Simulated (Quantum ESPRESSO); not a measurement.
# Carriers in BaCaS2 (invented, CuAu-ordered zincblende type), part 3 of 7

How do electrons and holes move in BaCaS2 (invented, CuAu-ordered zincblende type)? Find the band edges, their curvature and the transport coefficients against doping.

Quantum ESPRESSO 7.5; DFT PBE, scalar-relativistic, plane waves, SG15 norm-conserving pseudopotentials.

So far, gap on the ground-state mesh (eV): step 2 (a first look on a coarse mesh) 2.47. The relaxed cell has a = 4.746, c = 6.548 Å (conventional setting).

## Step 4: Ground state

The self-consistent density of the unstrained cell, on which its band runs build.

Input file scf.in:

```
&CONTROL
  calculation = 'scf'
  prefix      = 'x'
  outdir      = './tmp'
  pseudo_dir  = './pseudo'
  tprnfor     = .true.
  tstress     = .true.
/
&SYSTEM
  ibrav       = 0
  nat         = 4
  ntyp        = 3
  ecutwfc     = 60.0
  occupations = 'fixed'
  nbnd        = 18
/
&ELECTRONS
  conv_thr         = 1.0d-12
  mixing_beta      = 0.7
  electron_maxstep = 100
/
ATOMIC_SPECIES
 Ca     40.0780  Ca.upf
 Ba    137.3270  Ba.upf
 S      32.0600  S.upf
CELL_PARAMETERS angstrom
     4.745840652    0.000000000    0.000000000
     0.000000000    4.745840652    0.000000000
     0.000000000    0.000000000    6.547623763
ATOMIC_POSITIONS crystal
 Ca     0.000000000   0.000000000   0.000000000
 Ba     0.500000000   0.500000000   0.500000000
 S      0.000000000   0.500000000   0.215389768
 S      0.500000000   0.000000000   0.784610232
K_POINTS automatic
 6 6 4 0 0 0
```

Command:

```console
$ OMP_NUM_THREADS=1 mpirun -n 4 pw.x -nk 4 -in scf.in > scf.out
```

Log:

```text
[banner, memory and clock lines left out]
Program PWSCF v.7.5

     Message from routine setup:
     using ibrav=0 with symmetry is DISCOURAGED, use correct ibrav instead

     G-vector sticks info

     bravais-lattice index     =            0
     lattice parameter (alat)  =       8.9683  a.u.
     unit-cell volume          =     995.1914 (a.u.)^3
     number of atoms/cell      =            4
     number of atomic types    =            3
     number of electrons       =        32.00
     number of Kohn-Sham states=           18
     kinetic-energy cutoff     =      60.0000  Ry
     charge density cutoff     =     240.0000  Ry
     scf convergence threshold =      1.0E-12
     mixing beta               =       0.7000
     number of iterations used =            8  plain     mixing
     Exchange-correlation= PBE
                           (   1   4   3   4   0   0   0)

     celldm(1)=   8.968339  celldm(2)=   0.000000  celldm(3)=   0.000000
     celldm(4)=   0.000000  celldm(5)=   0.000000  celldm(6)=   0.000000

     crystal axes: (cart. coord. in units of alat)
               a(1) = (   1.000000   0.000000   0.000000 )
               a(2) = (   0.000000   1.000000   0.000000 )
               a(3) = (   0.000000   0.000000   1.379655 )

     reciprocal axes: (cart. coord. in units 2 pi/alat)
               b(1) = (  1.000000  0.000000  0.000000 )
               b(2) = (  0.000000  1.000000  0.000000 )
               b(3) = (  0.000000  0.000000  0.724819 )

     PseudoPot. # 1 for Ca read from file:
     ./pseudo/Ca.upf
     Pseudo is Norm-conserving, Zval = 10.0
     Using radial grid of  602 points,  6 beta functions with:
                l(1) =   0
                l(2) =   0
                l(3) =   1
                l(4) =   1
                l(5) =   2
                l(6) =   2

     PseudoPot. # 2 for Ba read from file:
     ./pseudo/Ba.upf
     Pseudo is Norm-conserving, Zval = 10.0
     Using radial grid of  602 points,  8 beta functions with:
                l(1) =   0
                l(2) =   0
                l(3) =   1
                l(4) =   1
                l(5) =   2
                l(6) =   2
                l(7) =   3
                l(8) =   3

     PseudoPot. # 3 for S  read from file:
     ./pseudo/S.upf
     Pseudo is Norm-conserving, Zval =  6.0
     Using radial grid of  602 points,  4 beta functions with:
                l(1) =   0
                l(2) =   0
                l(3) =   1
                l(4) =   1

     atomic species   valence    mass     pseudopotential
     Ca               10.00    40.07800     Ca( 1.00)
     Ba               10.00   137.32700     Ba( 1.00)
     S                 6.00    32.06000     S ( 1.00)

      8 Sym. Ops. (no inversion) found

   Cartesian axes

     site n.     atom                  positions (alat units)
         1        Ca     tau(   1) = (   0.0000000   0.0000000   0.0000000  )
         2        Ba     tau(   2) = (   0.5000000   0.5000000   0.6898276  )
         3        S      tau(   3) = (   0.0000000   0.5000000   0.2971636  )
         4        S      tau(   4) = (   0.5000000   0.0000000   1.0824916  )

     number of k points=    30
                       cart. coord. in units 2pi/alat
        k(    1) = (   0.0000000   0.0000000   0.0000000), wk =   0.0138889
        k(    2) = (   0.0000000   0.0000000   0.1812047), wk =   0.0277778
        k(    3) = (   0.0000000   0.0000000  -0.3624094), wk =   0.0138889
        k(    4) = (   0.0000000   0.1666667   0.0000000), wk =   0.0555556
        k(    5) = (   0.0000000   0.1666667   0.1812047), wk =   0.1111111
        k(    6) = (   0.0000000   0.1666667  -0.3624094), wk =   0.0555556
        k(    7) = (   0.0000000   0.3333333   0.0000000), wk =   0.0555556
        k(    8) = (   0.0000000   0.3333333   0.1812047), wk =   0.1111111
        k(    9) = (   0.0000000   0.3333333  -0.3624094), wk =   0.0555556
        k(   10) = (   0.0000000  -0.5000000   0.0000000), wk =   0.0277778
        k(   11) = (   0.0000000  -0.5000000   0.1812047), wk =   0.0555556
        k(   12) = (   0.0000000  -0.5000000  -0.3624094), wk =   0.0277778
        k(   13) = (   0.1666667   0.1666667   0.0000000), wk =   0.0555556
        k(   14) = (   0.1666667   0.1666667   0.1812047), wk =   0.1111111
        k(   15) = (   0.1666667   0.1666667  -0.3624094), wk =   0.0555556
        k(   16) = (   0.1666667   0.3333333   0.0000000), wk =   0.1111111
[...]
k(   23) = (   0.3333333   0.3333333   0.1812047), wk =   0.1111111
        k(   24) = (   0.3333333   0.3333333  -0.3624094), wk =   0.0555556
        k(   25) = (   0.3333333  -0.5000000   0.0000000), wk =   0.0555556
        k(   26) = (   0.3333333  -0.5000000   0.1812047), wk =   0.1111111
        k(   27) = (   0.3333333  -0.5000000  -0.3624094), wk =   0.0555556
        k(   28) = (  -0.5000000  -0.5000000   0.0000000), wk =   0.0138889
        k(   29) = (  -0.5000000  -0.5000000   0.1812047), wk =   0.0277778
        k(   30) = (  -0.5000000  -0.5000000  -0.3624094), wk =   0.0138889

     Dense  grid:    62529 G-vectors     FFT dimensions: (  45,  45,  64)

     Initial potential from superposition of free atoms

     starting charge      31.3836, renormalised to      32.0000
     Starting wfcs are random

     per-process dynamical memory:    58.3 Mb

     Self-consistent Calculation

     iteration #  1     ecut=    60.00 Ry     beta= 0.70
     Davidson diagonalization with overlap
     ethr =  1.00E-02,  avg # of iterations =  8.6

     total energy              =    -166.48353318 Ry
     estimated scf accuracy    <       0.39514566 Ry

     iteration #  2     ecut=    60.00 Ry     beta= 0.70
     Davidson diagonalization with overlap
     ethr =  1.23E-03,  avg # of iterations =  3.3

     total energy              =    -166.62118304 Ry
     estimated scf accuracy    <       0.20212209 Ry

     iteration #  3     ecut=    60.00 Ry     beta= 0.70
     Davidson diagonalization with overlap
     ethr =  6.32E-04,  avg # of iterations =  2.2

     total energy              =    -166.66383460 Ry
     estimated scf accuracy    <       0.00404577 Ry

     iteration #  4     ecut=    60.00 Ry     beta= 0.70
     Davidson diagonalization with overlap
     c_bands:  1 eigenvalues not converged
     ethr =  1.26E-05,  avg # of iterations = 13.0

     total energy              =    -166.66776814 Ry
     estimated scf accuracy    <       0.00151852 Ry

     iteration #  5     ecut=    60.00 Ry     beta= 0.70
     Davidson diagonalization with overlap
     ethr =  4.75E-06,  avg # of iterations =  3.6

     total energy              =    -166.66808020 Ry
[...]
iteration #  7     ecut=    60.00 Ry     beta= 0.70
     Davidson diagonalization with overlap
     ethr =  4.15E-08,  avg # of iterations =  4.8

     total energy              =    -166.66817765 Ry
     estimated scf accuracy    <       0.00000178 Ry

     iteration #  8     ecut=    60.00 Ry     beta= 0.70
     Davidson diagonalization with overlap
     ethr =  5.57E-09,  avg # of iterations =  4.5

     total energy              =    -166.66817858 Ry
     estimated scf accuracy    <       0.00000023 Ry

     iteration #  9     ecut=    60.00 Ry     beta= 0.70
     Davidson diagonalization with overlap
     ethr =  7.26E-10,  avg # of iterations =  4.4

     total energy              =    -166.66817869 Ry
     estimated scf accuracy    <          2.9E-09 Ry

     iteration # 10     ecut=    60.00 Ry     beta= 0.70
     Davidson diagonalization with overlap
     ethr =  9.22E-12,  avg # of iterations =  7.8

     total energy              =    -166.66817870 Ry
     estimated scf accuracy    <          1.1E-09 Ry

     iteration # 11     ecut=    60.00 Ry     beta= 0.70
     Davidson diagonalization with overlap
     ethr =  3.40E-12,  avg # of iterations =  2.4

     total energy              =    -166.66817870 Ry
     estimated scf accuracy    <          1.2E-10 Ry

     iteration # 12     ecut=    60.00 Ry     beta= 0.70
     Davidson diagonalization with overlap
     ethr =  3.64E-13,  avg # of iterations =  4.6

     total energy              =    -166.66817870 Ry
     estimated scf accuracy    <          7.8E-12 Ry

     iteration # 13     ecut=    60.00 Ry     beta= 0.70
     Davidson diagonalization with overlap
     ethr =  1.00E-13,  avg # of iterations =  3.1

     total energy              =    -166.66817870 Ry
     estimated scf accuracy    <          1.1E-12 Ry

     iteration # 14     ecut=    60.00 Ry     beta= 0.70
     Davidson diagonalization with overlap
     ethr =  1.00E-13,  avg # of iterations =  1.0

     End of self-consistent calculation

          k = 0.0000 0.0000 0.0000 (  7767 PWs)   bands (ev):

   -36.1379 -22.8040 -17.2160 -17.1317 -17.1317  -8.5171  -8.0659  -8.0659
    -7.0098  -6.1907   1.8383   2.4485   2.4485   2.5255   2.8662   2.8662
     5.8803   6.5094

          k = 0.0000 0.0000 0.1812 (  7787 PWs)   bands (ev):

   -36.1379 -22.8040 -17.2159 -17.1317 -17.1317  -8.5477  -8.0658  -8.0658
    -6.9168  -6.2468   1.8556   2.3428   2.4246   2.4246   2.8788   2.8788
     6.3442   6.6957

          k = 0.0000 0.0000-0.3624 (  7830 PWs)   bands (ev):

   -36.1379 -22.8040 -17.2158 -17.1317 -17.1317  -8.5763  -8.0657  -8.0657
    -6.8070  -6.3218   1.9106   2.1399   2.4023   2.4023   2.8898   2.8898
     6.9507   7.1417

          k = 0.0000 0.1667 0.0000 (  7798 PWs)   bands (ev):

   -36.1378 -22.8018 -17.2151 -17.1373 -17.1315  -8.5141  -8.1792  -8.0621
    -6.8873  -6.2047   1.9208   2.3127   2.4636   2.5541   2.8031   2.8534
     6.2960   6.5551

          k = 0.0000 0.1667 0.1812 (  7796 PWs)   bands (ev):

   -36.1378 -22.8018 -17.2150 -17.1373 -17.1315  -8.5386  -8.1746  -8.0620
    -6.8126  -6.2552   1.9368   2.2032   2.4420   2.5036   2.8359   2.8582
     6.6161   6.8486

          k = 0.0000 0.1667-0.3624 (  7822 PWs)   bands (ev):

   -36.1378 -22.8018 -17.2150 -17.1373 -17.1315  -8.5616  -8.1707  -8.0618
    -6.7218  -6.3226   1.9669   2.1054   2.4214   2.4276   2.8621   2.8760
     7.1390   7.2602

          k = 0.0000 0.3333 0.0000 (  7808 PWs)   bands (ev):

   -36.1376 -22.7975 -17.2131 -17.1484 -17.1311  -8.5535  -8.3098  -8.0545
    -6.6557  -6.2718   1.8715   2.3023   2.4926   2.5711   2.7560   2.8286
     6.7667   7.0871

          k = 0.0000 0.3333 0.1812 (  7790 PWs)   bands (ev):

   -36.1376 -22.7974 -17.2131 -17.1485 -17.1311  -8.5580  -8.3115  -8.0543
    -6.6165  -6.3050   1.9129   2.1594   2.4797   2.5927   2.8133   2.8295
     7.0785   7.2408

          k = 0.0000 0.3333-0.3624 (  7790 PWs)   bands (ev):

[...]
7.4494   7.5741

          k = 0.0000-0.5000 0.0000 (  7814 PWs)   bands (ev):

[...]
7.1415   7.3171

          k = 0.0000-0.5000 0.1812 (  7820 PWs)   bands (ev):

[...]
7.4362   7.4439

          k = 0.0000-0.5000-0.3624 (  7824 PWs)   bands (ev):

[...]
7.6268   7.8887

          k = 0.1667 0.1667 0.0000 (  7795 PWs)   bands (ev):

[...]
6.5731   6.6428

          k = 0.1667 0.1667 0.1812 (  7814 PWs)   bands (ev):

[...]
6.8077   6.9612

          k = 0.1667 0.1667-0.3624 (  7812 PWs)   bands (ev):

[...]
7.2849   7.3144

          k = 0.1667 0.3333 0.0000 (  7807 PWs)   bands (ev):

[...]
6.6985   7.1192

          k = 0.1667 0.3333 0.1812 (  7807 PWs)   bands (ev):

[...]
k = 0.1667 0.3333-0.3624 (  7818 PWs)   bands (ev):

[...]
k = 0.1667-0.5000 0.0000 (  7798 PWs)   bands (ev):

[...]
k = 0.1667-0.5000 0.1812 (  7808 PWs)   bands (ev):

[...]
k = 0.1667-0.5000-0.3624 (  7824 PWs)   bands (ev):

[...]
k = 0.3333 0.3333 0.0000 (  7814 PWs)   bands (ev):

[...]
k = 0.3333 0.3333 0.1812 (  7840 PWs)   bands (ev):

[...]
6.7825   6.9899

          k = 0.3333 0.3333-0.3624 (  7804 PWs)   bands (ev):

[...]
7.0539   7.0716

          k = 0.3333-0.5000 0.0000 (  7840 PWs)   bands (ev):

[...]
6.6599   6.8457

          k = 0.3333-0.5000 0.1812 (  7818 PWs)   bands (ev):

[...]
6.7589   6.8432

          k = 0.3333-0.5000-0.3624 (  7812 PWs)   bands (ev):

   -36.1372 -22.7888 -17.2093 -17.1535 -17.1475  -8.5721  -8.4982  -8.0922
    -6.3431  -6.3401   1.9148   2.1423   2.4716   2.6527   2.8533   2.9568
     6.8622   6.8893

          k =-0.5000-0.5000 0.0000 (  7840 PWs)   bands (ev):

   -36.1370 -22.7867 -17.2080 -17.1532 -17.1532  -8.5681  -8.5681  -8.0726
    -6.3094  -6.3094   1.5193   1.9208   2.5120   2.8607   2.8607   3.4116
     6.7429   6.7429

          k =-0.5000-0.5000 0.1812 (  7812 PWs)   bands (ev):

   -36.1370 -22.7867 -17.2081 -17.1532 -17.1532  -8.5666  -8.5666  -8.0756
    -6.3139  -6.3139   1.6420   2.1226   2.3514   2.8950   2.8950   3.1800
     6.6890   6.6890

          k =-0.5000-0.5000-0.3624 (  7816 PWs)   bands (ev):

   -36.1370 -22.7866 -17.2081 -17.1532 -17.1532  -8.5651  -8.5651  -8.0786
    -6.3185  -6.3185   1.8905   2.0658   2.5761   2.6957   2.9301   2.9301
     6.6351   6.6351

     highest occupied, lowest unoccupied level (ev):     3.4116    5.8803

!    total energy              =    -166.66817870 Ry
     estimated scf accuracy    <          1.8E-14 Ry

     The total energy is the sum of the following terms:
     one-electron contribution =     -66.78985375 Ry
     hartree contribution      =      40.98785544 Ry
     xc contribution           =     -26.80209379 Ry
     ewald contribution        =    -114.06408659 Ry

     convergence has been achieved in  14 iterations

     Forces acting on atoms (cartesian axes, Ry/au):

     atom    1 type  1   force =     0.00000000    0.00000000    0.00000000
     atom    2 type  2   force =     0.00000000    0.00000000    0.00000000
     atom    3 type  3   force =     0.00000000    0.00000000    0.00000731
     atom    4 type  3   force =     0.00000000    0.00000000   -0.00000731

     Total force =     0.000010     Total SCF correction =     0.000000

     Computing stress (Cartesian axis) and pressure

          total   stress  (Ry/bohr**3)                   (kbar)     P=       -0.05
  -0.00000030   0.00000000   0.00000000           -0.04        0.00        0.00
   0.00000000  -0.00000030   0.00000000            0.00       -0.04        0.00
   0.00000000   0.00000000  -0.00000047            0.00        0.00       -0.07

     XML data file, charge density, pseudopotentials, collected wavefunctions
```

Run time: 29 s. Hardware: 4 MPI ranks of Intel Xeon Platinum 8375C at 2.90GHz (Ice Lake), shared host; peak memory 0.13 GiB; 1.9 min of CPU time.

At this level the gap is 2.47 eV on the k-mesh of the self-consistent run, which can miss the band edges.

[end of part 3 of 7]

[Launcher and loader lines and one remark on files are left out of these logs.]

[Logs are printed without paths, hosts, clocks, repeated set-up lines and the standing remarks that a program may print on its own settings, such as how far it seeks lower states.]

[Hosts, paths, dates, database ids (printed as entryN), source tags and the programs' standing remarks are cut or masked in the printed files.]
